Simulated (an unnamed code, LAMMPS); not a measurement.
# Amorphous SnO2 (72 atoms): cost and accuracy of settings, part 3 of 3

Aim: see how far forces, energy, pressure and gap of amorphous SnO2 (72 atoms) move when the settings change, and what each change costs. A setting counts as converged where the r.m.s. difference of forces stays under 1 % of the r.m.s. force.

unnamed code; Kohn-Sham DFT, PBE, PAW (set soft_2), plane waves.

The cell: 24 Sn and 48 O. The quench rate of 50 K/ps is many orders above laboratory rates. The network of bonds at the start is that of the classical potential that made the cell. The Brillouin zone is sampled at Γ only, in a cell whose shortest periodic width is 10 Å.

So far. Step 6 (Functional RPBE): Forces differ from the reference by 39 meV/Å r.m.s., 7.4 % of their size; the pressure by +3.7 GPa and the gap by +0.057 eV. Step 7 (Dispersion D4): Forces differ from the reference by 11 meV/Å r.m.s., 2.0 % of their size; the pressure by -3.0 GPa.

## 8. With basis.ecutwfc = "800 eV"

Changed here: basis.ecutwfc = "800 eV".

This step: Kohn-Sham DFT, PBE, PAW (set soft_2), plane waves (unnamed code).

File input.yaml:

```yaml
crystal:
  lattice:
    - [9.85089, 0.0, 0.0]
    - [0.0, 9.85089, 0.0]
    - [0.0, 0.0, 9.85089]
  atoms:
    [... the 72 atom lines of step 3 ...]
kpoints:
  mp_grid: { grid: [1, 1, 1] }
hamiltonian:
  xc: pbe
scf:
  occupations: { method: fermi_dirac, width: 0.025 }
output:
  forces: true
  stress: true
  populations: true
  dos:
    method: { smearing: { sigma: 0.1 } }
    de: 0.1
    projected: { site_lists: { O: [O], Sn: [Sn] } }
  eigenvalues: true
basis:
  ecutwfc: "800 eV"
```

Command:

```
$ dft run input.yaml --threads 4 --pin off --max-ram 8192MiB --backend cpu --events-out ev --progress --plain --runs-dir out
```

Numbers of over 12 decimals in the logs are rounded to 6 here.

The log of the run:

```text
[...]
Crystal: 72 atoms, lattice volume = 955.931 Å³
Basis set: ecut = 800 eV, 49173 PW (Γ), exchange–correlation on 192×192×192 points (8 copies of the dense FFT grid, shifted against one another)
Bands: 384, of which v1, the nominal top of the filled ones, is band 312 counted from 1 (311 counted from 0)
Symmetry: 1 space group operations
[...]
k-points: 1
[...]
SCF iter   1: F=—  HF=-171795.396647 eV  |F-HF|=—  |Δ(HF+E_count)|=         —  Δρ=4.00e-3  dr2=1.23e-1  ethr=1.77e-3  ⟨swp⟩=6.0  Hψ=1539  notcnv=0  defer=8
[...]
SCF iter  10: F=—  HF=-171795.374905 eV  |F-HF|=—  |Δ(HF+E_count)|=   2.82e-7  Δρ=3.93e-6  dr2=1.55e-7  ethr=8.95e-11  ⟨swp⟩=2.0  Hψ=490  notcnv=0  defer=64
SCF iter  11: F=-171795.374905 eV  HF=-171795.374905 eV  |F-HF|=1.89e-8  |Δ(HF+E_count)|=   6.95e-8  Δρ=1.54e-6  dr2=2.51e-8  ethr=1.60e-11  ⟨swp⟩=12.0  Hψ=1841  notcnv=0
SCF 1 converged in 11 iterations: F = -171795.374905 eV  dr2 = 2.51e-8
[...]
SCF converged after 11 iterations
Free energy (F): -171795.374905 eV
[...]
Internal energy: -171795.372441 eV  (E = F + TS)
E sigma→0 (E₀):  -171795.373673 eV
Entropy (-TS):   -0.002464 eV (-0.034 meV/atom)
Fermi energy:    8.423313 eV
[...]
Σ components = -171795.374905   (vs F -171795.374905, Δ=0.00e0)
--- Forces (eV/Å), atoms counted from 1 ---
  atom   1  Sn    -0.34505685    -0.59333441    -0.24353253
  atom   2  Sn    -0.15383507    -0.62660347    -0.33316916
  atom   3  Sn     0.09317235     0.38977877     0.08078825
  atom   4  Sn    -0.31022574     0.62228033    -0.09377963
[...]
atom  72  O      0.22676988     0.72260137     0.66927468
  max |Σ_I F_I| component: 3.34e-5 eV/Å
--- Stress (GPa, compression-positive) ---
        6.396645       0.394031       1.101210
        0.394031       7.355369      -0.656668
        1.101210      -0.656668       8.905326
  P = ⅓ Tr σ = 7.5524 GPa (75.524 kbar)
--- Band table (eV) ---
[...]
--- Löwdin populations: 72 sites ---
  site symbol       q [e]
     0     Sn     12.2561
     1     Sn     12.2662
     2     Sn     12.2642
[...]
71      O      6.7618
  spilling = 0.005299 (of n_electrons = 624.000000)
```

It took 38 s on 4 threads of Arm Neoverse V2, shared host; peak memory 2.9 GiB; 2.4 min of CPU time.

Forces differ from the reference by 1.8 meV/Å r.m.s., 0.34 % of their size, within a tolerance of 1 %; the energy by -6.1 meV/atom and the pressure by -0.051 GPa. It took 38 s and 11 cycles; the reference's time can't be set against it, since the two runs asked for unlike analyses.

## 9. What each setting buys

Differences are against the plane-wave reference (Kohn-Sham DFT, PBE, PAW (set soft_2), plane waves), whose r.m.s. force component is 0.526 eV/Å. Energies are set beside the reference only for runs with its functional, potentials and electron count. The program adds a Pulay correction for the finite basis to its stress, so pressure follows the cutoff otherwise than in a code without one. Times are for 4 threads of Arm Neoverse V2, shared host. The reference's time includes grids, which some other runs skip.

```
                     run  Δ force, r.m.s. (meV/Å)  share of r.m.s. force (%)  Δ energy (meV/atom)  Δ pressure (GPa)  Δ gap (eV)  cycles     time  host memory (GiB)
               reference                        -                          -                    -                 -           -      11     17 s                1.3
        functional HSE06                      171                       32.6                    -             -8.34        1.49      24  4.8 min                3.1
           cutoff 600 eV                     1.68                      0.319                -5.67           -0.0447       0.001      11     25 s                1.9
         functional RPBE                     39.2                       7.44                    -              3.69      0.0572      10     16 s                1.3
           dispersion D4                     10.7                       2.04                    -             -2.95           0      11     17 s                1.3
basis.ecutwfc = "800 eV"                      1.8                      0.342                -6.06           -0.0512       0.001      11     38 s                2.9
```

## 10. What the reference run shows

With the settings judged, the reference run is read for its physics.

Neighbours are counted within 2.52 Å (O-Sn).

Length of the force by element and coordination:

```
element  coordination  atoms  mean length of the force (eV/Å)  spread   least   most
      O           all     48                            0.812    0.38  0.0662   1.80
      O             2     12                             1.13   0.344   0.628   1.80
      O             3     35                            0.710   0.333  0.0662   1.54
      O             4      1                            0.566       0   0.566  0.566
     Sn           all     24                            0.897   0.288   0.372   1.48
     Sn             4      1                             1.27       0    1.27   1.27
     Sn             5      9                            0.939   0.368   0.372   1.48
     Sn             6     14                            0.843   0.202   0.437   1.25
```

Löwdin charges by element and coordination (they lack the spilled electrons, 0.046 e an atom on average):

```
element  coordination  atoms  mean charge (e)  spread   least    most
      O           all     48           -0.802  0.0195  -0.846  -0.762
      O             2     12           -0.827  0.0106  -0.846  -0.809
      O             3     35           -0.794  0.0141  -0.814  -0.762
      O             4      1           -0.815       0  -0.815  -0.815
     Sn           all     24             1.74  0.0205    1.67    1.79
     Sn             4      1             1.76       0    1.76    1.76
     Sn             5      9             1.75  0.0187    1.73    1.79
     Sn             6     14             1.74  0.0209    1.67    1.76
```

States in the cell by windows of 1 eV, zero at the Fermi level; the larger projections on atomic orbitals stand beside the total:

```
from (eV)  to (eV)  total   O p  Sn p  Sn s   O s
      -18      -17   26.2   0.3   3.9   1.2  17.7
      -17      -16   31.8   0.3   3.1   0.7  23.4
      -16      -15   14.9   0.1   1.0   0.3  11.3
      -15       -9    0.0   0.0   0.0   0.0   0.0
       -9       -8   12.5   7.1   0.4   4.5   0.4
       -8       -7   14.9   8.6   0.7   4.7   0.7
       -7       -6   18.1  11.1   1.2   4.3   1.2
       -6       -5   19.4  14.2   3.7   0.6   0.5
       -5       -4   36.8  28.4   6.2   0.7   0.9
       -4       -3   39.8  32.8   4.7   0.5   1.0
       -3       -2   49.1  44.6   2.4   0.3   0.8
       -2       -1   64.4  61.6   1.0   0.2   0.3
       -1        0   33.1  32.0   0.4   0.1   0.2
        0        1    2.0   0.4   0.1   1.1   0.4
        1        2    0.0   0.0   0.0   0.0   0.0
        2        3    6.6   2.2   1.0   2.6   0.7
        3        4   13.9   4.6   1.6   5.9   1.5
        4        5   16.9   5.6   2.4   7.1   1.3
```

The curve was stored every 0.10 eV, coarse against its broadening of 0.08 eV, so these counts are rough.

Between -22 and -18 eV lie 263 more states.

The levels nearest the highest filled one (over half full), pooled over k-points and spins:

```
level less the highest filled one (eV)  occupation
                                -0.479           2
                                -0.454           2
                                -0.359           2
                                -0.249           2
                                -0.202           2
                                     0        1.99
                                 0.278       0.008
                                  2.37           0
                                  2.84           0
                                  3.11           0
                                  3.15           0
                                  3.32           0
```

Electrostatic potential energy in the bc plane at fractional x = 0.380, with atoms of Sn and O within 0.2 Å of it. With pseudopotentials it is smooth inside the atoms' cores, unlike the true potential.

Ten even steps from '0' (-32 eV) to '9' (15 eV), each cell a mean:
```
9999999999998877788634788999
9999999999995248999988888899
9999999999971006999998888899
9999999999973027999988888999
9999999999887689999722599999
9999999998888899999400289999
9999999998778899999621599999
9999999994127999999877899999
9999999981005999998778899999
9999999984127999988777896337
9999998777789999988778883003
9999986454579999733788995126
9999865899568998300389999889
9999865999558999400589999999
9999975686468999877899999999
9999987555688999999999999999
9999635788899999999999999999
9998100699999999999999999999
9998201799999999999999988899
9998757899999988899999887888
6788888899999877789998877787
0168878899998754578766877772
0058888899998644467200588871
3489989999998755577100488885
```
Columns run along b (9.9 Å; values clipped at the 3rd and 97th percentile), rows up along c (9.9 Å). Atoms in or near the plane, at fractional coordinates: Sn at (0.30, 0.44), O at (0.01, 0.06), O at (0.37, 0.64), O at (0.19, 0.25), O at (0.48, 0.88), O at (0.74, 0.76), O at (0.63, 0.46), O at (0.73, 0.03).

Valence density in the bc plane at fractional x = 0.380, with atoms of Sn and O within 0.2 Å of it. It is the smooth field of the valence electrons, not physical close to the nuclei.

Values in units of 1e0 e/Å³, 13 rows by 16 columns, each cell a mean:
```
0.2 0.1 0.0 0.1 0.1 0.1 0.3 1.4 0.9 0.2 0.3 1.2 1.0 0.2 0.1 0.2
0.0 0.0 0.0 0.0 0.1 0.1 0.9 5.1 3.1 0.3 0.1 0.2 0.3 0.2 0.1 0.0
0.0 0.0 0.0 0.0 0.0 0.1 0.3 1.0 0.6 0.1 0.3 2.6 3.1 0.5 0.1 0.0
0.0 0.0 0.0 0.0 0.1 0.6 0.8 0.2 0.1 0.1 0.4 2.8 3.3 0.5 0.1 0.0
0.1 0.0 0.0 0.0 0.4 3.5 4.6 0.7 0.1 0.0 0.1 0.4 0.4 0.2 0.5 0.4
0.3 0.0 0.0 0.1 0.3 1.2 1.4 0.3 0.1 0.2 0.4 0.3 0.2 0.7 4.1 2.7
0.2 0.1 0.1 0.6 4.0 3.1 0.4 0.1 0.2 2.6 4.2 0.9 0.1 0.4 1.9 1.3
0.0 0.0 0.1 1.0 7.6 5.7 0.5 0.1 0.2 1.9 3.2 0.7 0.1 0.1 0.1 0.1
0.0 0.1 0.5 0.8 0.8 0.5 0.1 0.0 0.0 0.1 0.2 0.1 0.1 0.1 0.2 0.1
0.1 0.3 3.0 4.6 0.8 0.1 0.0 0.1 0.1 0.1 0.0 0.0 0.1 0.3 0.3 0.1
0.3 0.3 1.1 1.8 0.4 0.1 0.1 0.4 0.6 0.2 0.1 0.1 0.1 0.2 0.2 0.2
3.9 1.0 0.2 0.2 0.1 0.0 0.1 0.4 0.8 0.5 0.3 1.0 0.9 0.3 0.3 1.7
4.4 1.1 0.1 0.1 0.0 0.0 0.1 0.2 0.6 0.5 0.9 5.1 3.8 0.4 0.2 1.9
```
Columns run along b (9.9 Å), rows up along c (9.9 Å). Atoms in or near the plane, at fractional coordinates: Sn at (0.30, 0.44), O at (0.01, 0.06), O at (0.37, 0.64), O at (0.19, 0.25), O at (0.48, 0.88), O at (0.74, 0.76), O at (0.63, 0.46), O at (0.73, 0.03).

Forces differ by site in this geometry: O atoms with 2 neighbours bear 1.1 eV/Å on average, against 0.71 eV/Å for those with 3. Mean Löwdin charges: O -0.80, Sn +1.74 e (they miss 0.53 % of the electrons, so they add up to more than the cell's charge). Just under the Fermi level the largest share is O p (97 % of the projected weight), just over it Sn s (55 % of the projected weight).

## 11. Structure statistics

These statistics describe the geometry on which the runs were made.

Density 6.28 g/cm³, 13.28 Å³ an atom.

g(r), total and by pair (bins of 0.1 Å):

```
r (Å)  total   O-O  O-Sn  Sn-Sn
 1.75   0.00  0.00  0.00   0.00
 1.85   0.17  0.00  0.38   0.00
 1.95   2.68  0.00  6.03   0.00
 2.05   3.88  0.00  8.73   0.00
 2.15   1.87  0.00  4.20   0.00
 2.25   0.52  0.00  1.17   0.00
 2.35   0.11  0.00  0.24   0.00
 2.45   0.15  0.22  0.11   0.00
 2.55   0.54  1.12  0.10   0.00
 2.65   0.92  1.87  0.19   0.00
 2.75   1.28  2.87  0.00   0.00
 2.85   1.15  2.50  0.08   0.00
 2.95   1.26  2.67  0.08   0.30
 3.05   1.27  2.64  0.14   0.28
 3.15   0.94  1.46  0.33   1.33
 3.25   1.15  1.45  0.25   3.53
 3.35   0.99  1.18  0.71   1.41
 3.45   0.74  0.78  0.56   1.34
 3.55   0.75  0.53  0.58   2.31
 3.65   0.97  0.59  1.04   2.19
 3.75   1.12  0.37  1.41   3.00
 3.85   1.09  0.62  1.20   2.50
 3.95   1.01  0.93  1.01   1.36
 4.05   1.06  0.89  1.29   0.81
 4.15   1.11  0.66  1.76   0.31
 4.25   1.04  0.73  1.35   1.03
 4.35   0.79  0.56  1.11   0.42
 4.45   0.83  0.56  1.23   0.27
 4.55   1.06  0.64  1.56   0.76
 4.65   0.84  0.58  1.25   0.24
 4.75   1.08  0.88  1.32   0.93
 4.85   1.01  0.84  1.15   1.12
```

Bonds by pair of elements; cutoffs follow the first minimum of g(r), held within bounds set by covalent radii, and pairs that aren't listed don't count as bonded:

```
pair A-B  cutoff (Å)  bonds  mean length (Å)  spread (Å)  shortest (Å)  B about A  A about B
    O-Sn        2.52    133             2.06       0.097          1.89       2.77       5.54
```

How many atoms have how many bonded neighbours:

```
element  mean   2   3  4  5   6
      O  2.77  12  35  1  0   0
     Sn  5.54   0   0  1  9  14
```

Rings of the network by King's shortest-path rule, up to 12 atoms, one path for each pair of neighbours; H, halogens, alkali and alkaline-earth atoms are left out, and the last column divides by all other atoms, bonded or not:

```
ring size (atoms)  rings  per network atom
                4     25             0.347
                6     54              0.75
                8     83              1.15
               10     28             0.389
               12      2             0.028
```

For some of the pairs, g(r) has its first main peak near 2.0 Å (O-Sn) and 3.2 Å (Sn-Sn). By these cutoffs 73 % of O atoms have 3 and 58 % of Sn atoms have 6 bonded neighbours. Rings of 8 atoms are the most common (43 % of those counted); sizes run from 4 to 12, where the search stops.

A closer look about Sn5, which has 4 bonded neighbours where the commonest count for Sn is 6: 11 atoms, nearest first, numbered in the order of the input, with positions taken from that point.

```
atom      x      y      z  distance (Å)  bonds  Löwdin charge (e)     Fx     Fy  Fz (eV/Å)
 Sn5   0.00   0.00   0.00          0.00      4               1.76   0.83   0.96      -0.11
 O47   1.61  -0.71   0.69          1.89      2              -0.82   0.27  -1.59      -0.80
 O65  -1.36  -0.66  -1.18          1.92      3              -0.79  -0.57  -1.25       0.56
 O49  -0.90   1.08   1.41          1.99      3              -0.80  -0.84   0.30      -0.08
 O55   0.59   1.64  -1.05          2.03      2              -0.82   0.47   0.49      -0.26
 O60  -0.91  -1.54   1.89          2.60      2              -0.81  -0.27  -0.43      -1.24
 O61   0.79  -2.00  -2.25          3.11      2              -0.84   0.14   0.10       0.73
 O36   1.78   2.12   1.58          3.19      3              -0.81   0.04   0.04       0.02
Sn14  -2.23  -0.10   2.49          3.34      6               1.75   0.23  -0.14       0.98
 O72  -0.36  -3.35  -0.23          3.37      3              -0.76   0.23   0.72       0.67
 Sn6   2.68   0.17   2.06          3.38      5               1.76  -0.91   0.54       0.57
```

The column of bonds counts only the pairs O-Sn within 2.52 Å; other neighbours, such as metal atoms beside each other in a compound, aren't counted, and periodic images can show an atom twice.

## 12. Outcome

```yaml
free_energy_per_atom: -2386.0408 eV/atom
pressure: 7.604 GPa
r_m_s_force_component: 0.5264 eV/Å
spacing_of_highest_filled_and_lowest_empty_level: 0.2783 eV
wall_time_of_the_6_dft_runs: 6.7 min
```

In words: Tightening the reference moves its forces by 0.34 % with a cutoff of 800 eV, within the tolerance. No finished run tests a denser k-mesh on its own, so convergence there is open. Among the changes of functional, dispersion, potentials or spin set against this reference, functional HSE06 moves the forces most, by 171 meV/Å r.m.s. (33 %). The gap changes by +1.49 eV with HSE06.

The highest filled and lowest empty levels differ by 0.278 eV (at Γ alone); a semilocal functional tends to put such gaps too low. In a disordered cell it changes from sample to sample, and tail or defect levels can set it. Forces differ by site in this geometry: O atoms with 2 neighbours bear 1.1 eV/Å on average, against 0.71 eV/Å for those with 3. With the cutoffs above, 73 % of O atoms have 3 and 58 % of Sn atoms have 6 bonded neighbours.

Caveats: The geometry was minimised with a classical potential after classical dynamics and isn't relaxed at this level: its force components are 0.53 eV/Å r.m.s. The pressure of 7.6 GPa belongs to a cell and atoms that aren't relaxed at this level.

[Logs are printed without paths, hosts, clocks, repeated set-up lines and the standing remarks that a program may print on its own settings, such as how far it seeks lower states.]

[Hosts, paths, dates, database ids (printed as entryN), source tags and the programs' standing remarks are cut or masked in the printed files.]
